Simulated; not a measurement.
# Vibrations at Mg_Al-H in AlN (P6_3mc)

Aim: the vibrational modes that Mg_Al-H brings to AlN (P6_3mc) at charge 0. Model: a cell of 96 host atoms with 1 Mg put on a site of the host and 1 H added, relaxed beforehand.

Main program and level: unnamed code; plane-wave PAW DFT, r2SCAN; finite-displacement force constants among the atoms nearest to a defect, the others at rest.

## Step 1: The structure

The cell holds 97 atoms: 47 Al, 48 N, 1 Mg and 1 H. Cell: a = 10.762 Å, b = 10.762 Å, c = 9.957 Å, α = 90.0°, β = 90.0°, γ = 120.0°. It derives from AlN (space group P6_3mc). Nearest the centre at fractional (0.500, 0.667, 0.440): N82 at 0.26 Å, H97 at 1.29 Å, Mg77 at 1.87 Å, Al76 at 2.00 Å, Al30 at 2.01 Å, Al73 at 2.05 Å, N79 at 3.08 Å, N33 at 3.08 Å.

The cell's shortest repeat is 10.0 Å.

## Step 2: Vibrational modes, charge 0

Forces under small displacements give the force constants. A mode that lives on the defect needs only the atoms around it, at up to six displacements each.

The 5 atoms nearest to the defect's starting centre are displaced in turn, the others stay at rest.

The choice cuts a shell of neighbours at 2.05 Å, so modes on the outermost atoms depend on the cut, which can also split degenerate modes.

Contents of phon.q0/input.yaml:

```yaml
crystal:
  lattice:
    - [9.32022092, 5.38103206, 0.0]
    - [-9.32022092, 5.38103206, 0.0]
    - [0.0, 0.0, 9.95690926]
  atoms:
    - { symbol: Al, position: [0.00051594358, 0.16631855958, 0.24894128857] }
    - { symbol: Al, position: [0.16704933445, -0.0007035483, 0.24874488348] }
    - { symbol: Al, position: [0.33388498772, 0.33204097004, 0.24835392102] }
    - { symbol: Al, position: [-0.00017887778, 0.33307508472, 0.49917103197] }
    - { symbol: Al, position: [0.16639166916, 0.16425866699, 0.49854965456] }
    - { symbol: Al, position: [0.33300951947, -0.00055243036, 0.49917138539] }
    - { symbol: "N", position: [0.00021714644, 0.3325711821, 0.18915460199] }
    - { symbol: "N", position: [0.16688070414, 0.16591792317, 0.18974476436] }
    - { symbol: "N", position: [0.33390833114, -5.049784e-05, 0.18915386483] }
    - { symbol: "N", position: [0.00271859379, 0.16938548129, 0.43963856352] }
    - { symbol: "N", position: [0.16837349913, -0.00040523557, 0.43935751357] }
    - { symbol: "N", position: [0.33382033885, 0.33093707473, 0.43979351016] }
    - { symbol: Al, position: [0.00072502621, 0.16649338694, 0.74872711491] }
    - { symbol: Al, position: [0.1663654131, -0.00093105624, 0.74850774157] }
    - { symbol: Al, position: [0.33399515357, 0.33137446636, 0.749815314] }
    - { symbol: Al, position: [-0.0001725523, 0.33244617121, 0.99854735959] }
    - { symbol: Al, position: [0.16681374358, 0.16577923035, 0.99894600342] }
    - { symbol: Al, position: [0.33364223331, 7.389354e-05, 0.99854587155] }
    - { symbol: "N", position: [0.00058114521, 0.33336663075, 0.6898327011] }
    - { symbol: "N", position: [0.16711123407, 0.16614326481, 0.68933230117] }
    - { symbol: "N", position: [0.33347733066, -0.00084361066, 0.68983341973] }
    - { symbol: "N", position: [0.00099037534, 0.166765183, 0.93933395354] }
    - { symbol: "N", position: [0.16738674685, -0.00011334136, 0.93915585759] }
    - { symbol: "N", position: [0.33353753974, 0.33223488635, 0.93970838575] }
    - { symbol: Al, position: [0.00024200125, 0.66625742901, 0.24863471643] }
    - { symbol: Al, position: [0.1657179668, 0.49824828939, 0.24770501536] }
    - { symbol: Al, position: [0.33372917594, 0.83427029253, 0.24770320197] }
    - { symbol: Al, position: [-0.00043360507, 0.83383838322, 0.49785861995] }
    - { symbol: Al, position: [0.16500984778, 0.66626203263, 0.49980473008] }
    - { symbol: Al, position: [0.32527805521, 0.48779345292, 0.50484478068] }
    - { symbol: "N", position: [0.00188252753, 0.83297555062, 0.18832693206] }
    - { symbol: "N", position: [0.16775075352, 0.66625691284, 0.19021326268] }
    - { symbol: "N", position: [0.33271622284, 0.49815999695, 0.18854261148] }
    - { symbol: "N", position: [-9.503978e-05, 0.66625950822, 0.43947708771] }
    - { symbol: "N", position: [0.1671545436, 0.49974757337, 0.43993805723] }
    - { symbol: "N", position: [0.33367354249, 0.83277659923, 0.43993752455] }
    - { symbol: Al, position: [-0.00064553015, 0.66626012048, 0.74827774314] }
    - { symbol: Al, position: [0.16594207507, 0.49959890172, 0.74990389248] }
    - { symbol: Al, position: [0.33260561762, 0.83292312835, 0.74990394802] }
    - { symbol: Al, position: [0.00096511419, 0.83311943149, 0.99834174349] }
    - { symbol: Al, position: [0.16663498374, 0.6662592738, 0.99911681157] }
    - { symbol: Al, position: [0.33199251895, 0.49781600691, 0.99814072362] }
    - { symbol: "N", position: [1.77931e-06, 0.83295149394, 0.68936300055] }
    - { symbol: "N", position: [0.16686955445, 0.66625986992, 0.6899973189] }
    - { symbol: "N", position: [0.33331931727, 0.49895127207, 0.69211126014] }
    - { symbol: "N", position: [0.00058317328, 0.66625939444, 0.93906735031] }
    - { symbol: "N", position: [0.16642554391, 0.49953474152, 0.93999627722] }
    - { symbol: "N", position: [0.33315444511, 0.83298528979, 0.93999643657] }
    - { symbol: Al, position: [0.50045569797, 0.16620071001, 0.2489412832] }
    - { symbol: Al, position: [0.6681025284, 0.00047657928, 0.24835323399] }
    - { symbol: Al, position: [0.83401011516, 0.33321981847, 0.24874343168] }
    - { symbol: Al, position: [0.50163229665, 0.33083903161, 0.49847177067] }
    - { symbol: Al, position: [0.66838956889, 0.16826264971, 0.49854947815] }
    - { symbol: Al, position: [0.8370557774, 0.00168943343, 0.49847147923] }
    - { symbol: "N", position: [0.49942204533, 0.33169877668, 0.18850659771] }
    - { symbol: "N", position: [0.66721754113, 0.16659489436, 0.18974412089] }
    - { symbol: "N", position: [0.83398631656, 0.00082133281, 0.18850675411] }
    - { symbol: "N", position: [0.49959147925, 0.16314117274, 0.4396385545] }
    - { symbol: "N", position: [0.6691439219, 0.00158897856, 0.43979305338] }
    - { symbol: "N", position: [0.83503674995, 0.33292325198, 0.43935659527] }
    - { symbol: Al, position: [0.50049171055, 0.16602957924, 0.74872712384] }
    - { symbol: Al, position: [0.66888062809, 0.00114643703, 0.74981603998] }
    - { symbol: Al, position: [0.83355692351, 0.33344925329, 0.7485082251] }
    - { symbol: Al, position: [0.50049515065, 0.33234123306, 0.99861783562] }
    - { symbol: Al, position: [0.66729138154, 0.16673780723, 0.99894564303] }
    - { symbol: Al, position: [0.83441434487, 0.00017919299, 0.99861736183] }
    - { symbol: "N", position: [0.50001267786, 0.33200103727, 0.68976292492] }
    - { symbol: "N", position: [0.66722433605, 0.16637274932, 0.68933184764] }
    - { symbol: "N", position: [0.83427512247, 0.00052446006, 0.68976375031] }
    - { symbol: "N", position: [0.50048358693, 0.16575528037, 0.93933342001] }
    - { symbol: "N", position: [0.66755856146, 0.00028375216, 0.93970858599] }
    - { symbol: "N", position: [0.83376180558, 0.33263103265, 0.93915630946] }
    - { symbol: Al, position: [0.50256250099, 0.66625849977, 0.23406467743] }
    - { symbol: Al, position: [0.66750709488, 0.49716068509, 0.24880490384] }
    - { symbol: Al, position: [0.8366048239, 0.83535525125, 0.24880371353] }
    - { symbol: Al, position: [0.50374833563, 0.84472994136, 0.50484469321] }
    - { symbol: Mg, position: [0.6657528167, 0.66626161582, 0.49549818722] }
    - { symbol: Al, position: [0.83199177205, 0.49868184118, 0.49786054015] }
    - { symbol: "N", position: [0.50081561213, 0.83435714344, 0.18854211224] }
    - { symbol: "N", position: [0.66940333098, 0.66625788379, 0.18949115334] }
    - { symbol: "N", position: [0.83516148954, 0.49954179925, 0.18832553757] }
    - { symbol: "N", position: [0.47752265828, 0.6662605109, 0.42997790052] }
    - { symbol: "N", position: [0.66531741006, 0.48838613025, 0.43515560261] }
    - { symbol: "N", position: [0.84318938618, 0.84414030921, 0.43515446717] }
    - { symbol: Al, position: [0.50074925489, 0.66625972258, 0.75298580768] }
    - { symbol: Al, position: [0.66647319236, 0.50029979341, 0.7488060963] }
    - { symbol: Al, position: [0.83243487696, 0.83222379107, 0.74880714116] }
    - { symbol: Al, position: [0.50043599798, 0.83469928858, 0.99814064992] }
    - { symbol: Al, position: [0.66884254507, 0.66625693954, 0.99623555746] }
    - { symbol: Al, position: [0.83410490188, 0.49939916294, 0.99834016013] }
    - { symbol: "N", position: [0.50062941484, 0.83357076625, 0.69211103217] }
    - { symbol: "N", position: [0.66465922704, 0.66626198347, 0.70021054066] }
    - { symbol: "N", position: [0.83331457278, 0.49956920506, 0.68936443944] }
    - { symbol: "N", position: [0.4990477999, 0.66625579726, 0.94408160263] }
    - { symbol: "N", position: [0.66709919243, 0.49819533444, 0.94043871387] }
    - { symbol: "N", position: [0.8351609884, 0.83431969639, 0.94044056251] }
    - { symbol: H, position: [0.38649211231, 0.6662609455, 0.39871132956] }
  host:
    repeats: [2, 2, 2]
    atoms:
      - { symbol: Al, position: [0.0, 0.33333333, 0.49718242] }
      - { symbol: Al, position: [0.33333333, 0.0, 0.49718242] }
      # ... 10 more atoms of the perfect host
basis:
  ecutwfc: 500
  xc_grid: 2
hamiltonian:
  xc: r2scan
kpoints:
  mp_grid: { grid: [1, 1, 1] }
scf:
  occupations: { method: fermi_dirac, width: 0.01 }
  max_iter: 60
output: {}
checkpoint:
  read: "../q0.relax_smeared.run"
  write: "../phon.q0.run"
  compress: false
  write_wavefunctions: false
  write_every: 100000
phonons:
  supercell: [1, 1, 1]
  displaced_sites: [29, 75, 76, 81, 96]
```

The run is started by

```console
$ dft run input.yaml --threads 4 --pin off --max-ram 7536MiB --backend cpu --events-out ev --progress --plain --runs-dir out
```

Numbers of over 12 decimals in the logs are rounded to 6 here.

Output:

```text
[... repeated set-up lines and file paths are left out, and long positions are rounded to six places ...]
Warning: the atoms were moved onto the symmetric positions of the space group found under crystal.symmetry.tolerance 1.0e-5 (fractional; [...]
Warning: basis.xc_grid 2: finite-displacement phonons take 5 at the least, and a number is run as typed, so the frequencies can be off [figures from the program's tests cut]
Warning: checkpoint.read: the run can stay near the saved state's solution: 72 site(s) moved relative to the saved geometry (max |Δs| = 4.235e-6 fractional); [...]
Engine: dft, x86_64-unknown-linux-gnu
Pseudopotentials: kind: paw
Pseudopotential: Al, paw, valence charge 3, recommended cutoff 500 eV (meta_gga), Al.paw
Pseudopotential: N, paw, valence charge 5, recommended cutoff 500 eV (meta_gga), N.paw
Pseudopotential: Mg, paw, valence charge 10, recommended cutoff 500 eV (meta_gga), Mg.paw
Pseudopotential: H, paw, valence charge 1, recommended cutoff 500 eV (meta_gga), H.paw
Functional definition: r2SCAN
  parameter k0 = 0.174
  parameter k1 = 0.065
  parameter a1 = 4.9479
  exchange = r2scan_x(k0 = k0, k1 = k1, a1 = a1)
  correlation = r2scan_c
Crystal: 97 atoms, lattice volume = 998.726 Å³
Basis set: ecut = 500 eV, 25387 PW (Γ), exchange–correlation on 160×160×150 points (8 copies of the dense FFT grid, shifted against one another)
Bands: 293, of which v1, the nominal top of the filled ones, is band 196 counted from 1 (195 counted from 0)
Symmetry: 2 space group operations
k-points: 1
Non-local potential: Al, projectors of the file, l = 0: 2, l = 1: 2, l = 2: 1
Non-local potential: N, projectors of the file, l = 0: 2, l = 1: 2, l = 2: 1
Non-local potential: Mg, projectors of the file, l = 0: 3, l = 1: 2, l = 2: 1
Non-local potential: H, projectors of the file, l = 0: 2, l = 1: 1
PAW form: soft (Blöchl's): semilocal exchange-correlation on the pseudo side does not see the compensation charge
PAW frozen core: Al, regenerated for the run's functional (the file was generated under x = pbe(κ = 0.804, μ = 0.219515), c = pbe(β = 0.066725))
PAW frozen core: N, regenerated for the run's functional (the file was generated under x = pbe(κ = 0.804, μ = 0.219515), c = pbe(β = 0.066725))
PAW frozen core: Mg, regenerated for the run's functional (the file was generated under x = pbe(κ = 0.804, μ = 0.219515), c = pbe(β = 0.066725))
PAW one-centre angular grid: Al, 302 points (default); XC on 160 Gauss nodes
PAW one-centre angular grid: N, 302 points (default); XC on 160 Gauss nodes
PAW one-centre angular grid: Mg, 302 points (default); XC on 224 Gauss nodes
PAW one-centre angular grid: H, 302 points (default); XC on 160 Gauss nodes
Initial density: read from a saved state, or passed on in memory by an earlier SCF of this step, an earlier step, the calling program or the single point that the run made first, carried with its atoms to this geometry
Initial wavefunctions: pseudopotential atomic-orbital guess
Functional: x = r2scan, c = r2scan; τ floored in thin density (d = 2e-4 eV/Å³)
iter 1 solved again at ethr=6.65e-8 eV; its pass at ethr=3.10e-3 eV (dr2=2.61e-4 eV) is discarded
SCF iter   1: F=—  HF=-45966.385902 eV  |F-HF|=—  |Δ(HF+E_count)|=         —  Δρ=1.80e-6  dr2=1.57e-8  dr2_τ=5.90e-7  ethr=6.65e-8  ⟨swp⟩=13.0  Hψ=2728  notcnv=0  defer=1
eigensolver tolerance schedule: the retry pair's looser diagonalisation over-reported the residual by 16619.23 of it (diagonalisation noise at 0.55 of the residual, at the tolerance the schedule requests for it); [...]
preconditioner: auto → Resta (q_TF=auto, 2.335 Å⁻¹)  ε∞=3.6  [insulator: Δε(μ)=4.779 eV  Ē_g=14.216 eV  σ=0.010 eV  W_gap=1.00  n_scr=210 (ndim 8)  ℏωp=23.0 eV  f_vac=0.000  D(μ)=0.00/eV (n_scr^D=0)  ε∞_Penn≈3.6]
[...]
SCF 8 converged in 4 iterations: F = -45966.386093 eV  dr2 = 9.31e-13
[...]
SCF 9 converged in 8 iterations: F = -45966.386062 eV  dr2 = 1.50e-12
[...]
SCF 10 converged in 5 iterations: F = -45966.386044 eV  dr2 = 1.15e-12
[...]
SCF 11 converged in 7 iterations: F = -45966.386111 eV  dr2 = 5.02e-12
[...]
SCF 12 converged in 4 iterations: F = -45966.386112 eV  dr2 = 1.79e-12
[...]
SCF 13 converged in 7 iterations: F = -45966.386110 eV  dr2 = 4.65e-12
[...]
SCF 14 converged in 5 iterations: F = -45966.386107 eV  dr2 = 1.14e-12
[...]
SCF 15 converged in 8 iterations: F = -45966.386074 eV  dr2 = 8.40e-13
[...]
SCF 16 converged in 5 iterations: F = -45966.386071 eV  dr2 = 1.33e-12
[...]
SCF 17 converged in 8 iterations: F = -45966.386085 eV  dr2 = 7.31e-13
[...]
SCF 18 converged in 5 iterations: F = -45966.386095 eV  dr2 = 1.81e-12
[...]
SCF 19 converged in 8 iterations: F = -45966.386086 eV  dr2 = 7.77e-13
[...]
SCF 20 converged in 5 iterations: F = -45966.386073 eV  dr2 = 8.21e-13
SCF converged after 2 iterations
Free energy (F): -45966.386151 eV
Harris-Foulkes:  -45966.386151 eV  (|F-HF|=2.18e-11)
Internal energy: -45966.386151 eV  (E = F + TS)
E sigma→0 (E₀):  -45966.386151 eV
Fermi energy:    9.432136 eV
--- Per-component energies (eV) ---
  E_band       = 224.251943
  E_kinetic    = 7790.831791
  E_local      = -12614.512172  (includes V_loc(G=0)·N_el)
  E_nonlocal   = 2694.008321
  E_hartree    = 4481.681594
  E_xc         = -4750.459908
  E_vxc        = -5749.351594  (∫ρ·V_xc dr)
  E_paw        = -28742.637874  (= ΣΔE_a)
  E_vpaw       = -1169.576923  (= ΣTr[D̂ρ^β])
  E_aug_tail   = 0.000442  (compensation charges beyond the density's cutoff)
  E_vtau       = 309.488832  (kinetic-family band-sum trace: ∫τ·v_τ [+ j·A + Jᵃ·Aᵃ] dr)
  E_ewald      = -14821.027956
  E_core_change = -4.270386  (= ΣΔE_core)
  E_smearing   = -0.000000  (= −TS)
  E_closure    = 0.000000  (closes the sum)
  Σ components = -45966.386151   (vs F -45966.386151, Δ=0.00e0)
--- Forces (eV/Å), atoms counted from 1 ---
  atom   1  Al    -0.00002938     0.00021420    -0.00014763
  atom   2  Al    -0.00002963    -0.00012162    -0.00001224
  [... 27 atoms left out ...]
  atom  30  Al     0.00077160    -0.00195020     0.00261456
  [... 2 atoms left out ...]
  atom  33  N     -0.00051739     0.00054722     0.00063709
  [... 39 atoms left out ...]
  atom  73  Al     0.00051488     0.00029726    -0.00250657
  [... 2 atoms left out ...]
  atom  76  Al    -0.00130312     0.00164333     0.00261456
  atom  77  Mg     0.00090292     0.00052130    -0.00010872
  [... 1 atom left out ...]
  atom  79  N      0.00021522    -0.00072168     0.00063709
  atom  80  N     -0.00024884    -0.00014367     0.00170712
  [... 1 atom left out ...]
  atom  82  N      0.00423946     0.00244765    -0.00054634
  [... 8 atoms left out ...]
  atom  91  N     -0.00065683    -0.00010409    -0.00068734
  [... 5 atoms left out ...]
  atom  97  H     -0.00555808    -0.00320896    -0.00155060
  max |Σ_I F_I| component: 8.78e-3 eV/Å
--- Band table (eV) ---
  k-point 0: bands = ["-68.3615", "-33.5257", "-33.4607", "-33.4472", [... 285 left out ...] "18.3664", "18.5459", "18.5788", "18.6109"]
--- Phonons: 18 displaced members + reference (amplitude 0.0025 Å, Σ member SCF iterations 111) ---
  symmetry images taken by strict's conditions (phonons.symmetry_images: auto; settled by no image being taken that strict refuses)
  force constants formed among 5 of 97 sites (Al 29, Al 75, Mg 76, N 81, H 96); the other 92 at rest. The modes move the named sites alone.
  the frequencies, the zero-point energy and the sums are of the block with the acoustic sum rule laid on its rows. Row sums over every site: 4.5e-1 eV/Å² at the most
  transpose residual: 3.4e-3 eV/Å²
  largest component of a force at the reference: 5.6e-3 eV/Å on a named site, 2.5e-3 eV/Å on a site at rest
  frequencies among the named sites at Γ of the cell (cm⁻¹): 308.10 332.37 378.90 419.63 434.38 445.28 450.63 485.22 494.30 532.72 591.15 629.45 983.71 994.80 3285.31
  unstable modes among the named sites: 0
  frequencies as built, with no sum rule (cm⁻¹): 308.73 331.55 381.51 419.37 431.76 443.13 449.93 483.27 492.97 532.79 589.19 630.00 984.46 994.97 3285.31
  zero-point energy: 0.667403 eV/cell   skipped modes (ω ≤ 0): 0
  not written: the harmonic force-constant file, the file of eigenvectors (these modes' are written with the force constants), the density of states and the dispersion, which are of every site
```

Wall time 2.2 min (4 threads of Intel Xeon Platinum 8488C (Sapphire Rapids), shared host); peak memory 1.8 GiB.

Frequencies (cm⁻¹): 308, 332, 379, 420, 434, 445, 451, 485, 494, 533, 591, 629, 984, 995, 3285.

The highest modes, neighbours within 0.3 cm⁻¹ together, with the atoms that hold the largest share of the mass-weighted motion:

```
mode (cm⁻¹)  modes   mostly on  share
       3285      1         H97   0.94
        995      1         H97   0.93
        984      1         H97   0.96
        629      1         N82   0.81
        591      1         N82   0.72
        533      1         N82   0.49
        494      1  2 Al atoms   0.85
        485      1  2 Al atoms   0.96
        451      1  2 Al atoms   0.62
        445      1  2 Al atoms   0.85
        434      1  2 Al atoms   0.67
        420      1        Mg77   0.83
```

Displacements in the mode at 3285 cm⁻¹, the longest set to 1:

```
atom      x      y      z
 H97  -0.82  -0.47  -0.32
 N82   0.06   0.03   0.02
```

The same force constants with one atom's mass changed (harmonic; one of equivalent atoms and modes; a selection: the three modes with most weight on each atom were tried, and rows pass where the shift fits the atom's share). 0.113 u is the muon, whose zero-point motion makes the harmonic value poor.

```
atom  mass (u)  new mass (u)  mode (cm⁻¹)  with the new mass (cm⁻¹)  old over new
 H97     1.008         0.113         3285                      9521         0.345
 H97     1.008         0.113          995                      2886         0.345
 H97     1.008         0.113          984                      2893         0.340
 H97     1.008         2.014         3285                      2398         1.370
 H97     1.008         2.014          995                       733         1.358
 H97     1.008         2.014          984                       716         1.373
 H97     1.008         3.016         3285                      2020         1.626
 H97     1.008         3.016          995                       632         1.573
 H97     1.008         3.016          984                       623         1.578
Mg77    24.305        25.983          420                       408         1.029
Mg77    24.305        25.983          379                       367         1.032
Mg77    24.305        25.983          308                       299         1.029
 N82    14.007        15.000          629                       612         1.028
 N82    14.007        15.000          591                       577         1.024
 N82    14.007        15.000          533                       525         1.015
```

## Step 3: Outcome

```json
{"atoms displaced": "5", "highest modes": "3285, 995, 984, 629 cm⁻¹", "highest mode lies on": "H97, share 0.94"}
```

What this shows: The highest mode among the displaced atoms lies at 3285 cm⁻¹, with a share of 0.94 on H97. More than 3 % above the host's highest zone-centre mode (900 cm⁻¹, from a linear-response run of the host's unit cell, which may be at another functional or a lower cutoff, so it is good to some per cent) lie 3285 cm⁻¹ (H97), 995 cm⁻¹ (H97), 984 cm⁻¹ (H97). A mode above the host's spectrum can't spread into the crystal, and holding atoms can only lower the highest mode, so that one is local unless the host has higher modes off the zone centre. In the relaxed cell the nearest neighbours of H97 are N82 at 1.03 Å, Al30 at 1.99 Å and Al76 at 1.99 Å. Deuterium moves the 3285 cm⁻¹ mode to 2398 cm⁻¹, a ratio of 1.370 against √2 = 1.414 for a hydrogen on a fixed wall. These values are harmonic: anharmonicity lowers a free stretch of hydrogen by some per cent, and for hydrogen in a short hydrogen bond or a bridge it is much larger. Limits: harmonic modes at zero temperature, the far atoms held, one cell of 97 atoms sampled at the zone centre, and r2SCAN's own bond lengths, which move frequencies by a few per cent. The run warns that the grid of the exchange–correlation energy is coarse for finite displacements.

[Logs are printed without paths, hosts, clocks, repeated set-up lines and the standing remarks that a program may print on its own settings, such as how far it seeks lower states.]

[Hosts, paths, dates, database ids (printed as entryN), source tags and the programs' standing remarks are cut or masked in the printed files.]

[For some hosts the program warned that the k-mesh of the response run may be too coarse for force constants and the static dielectric constant; such warnings are not shown here.]
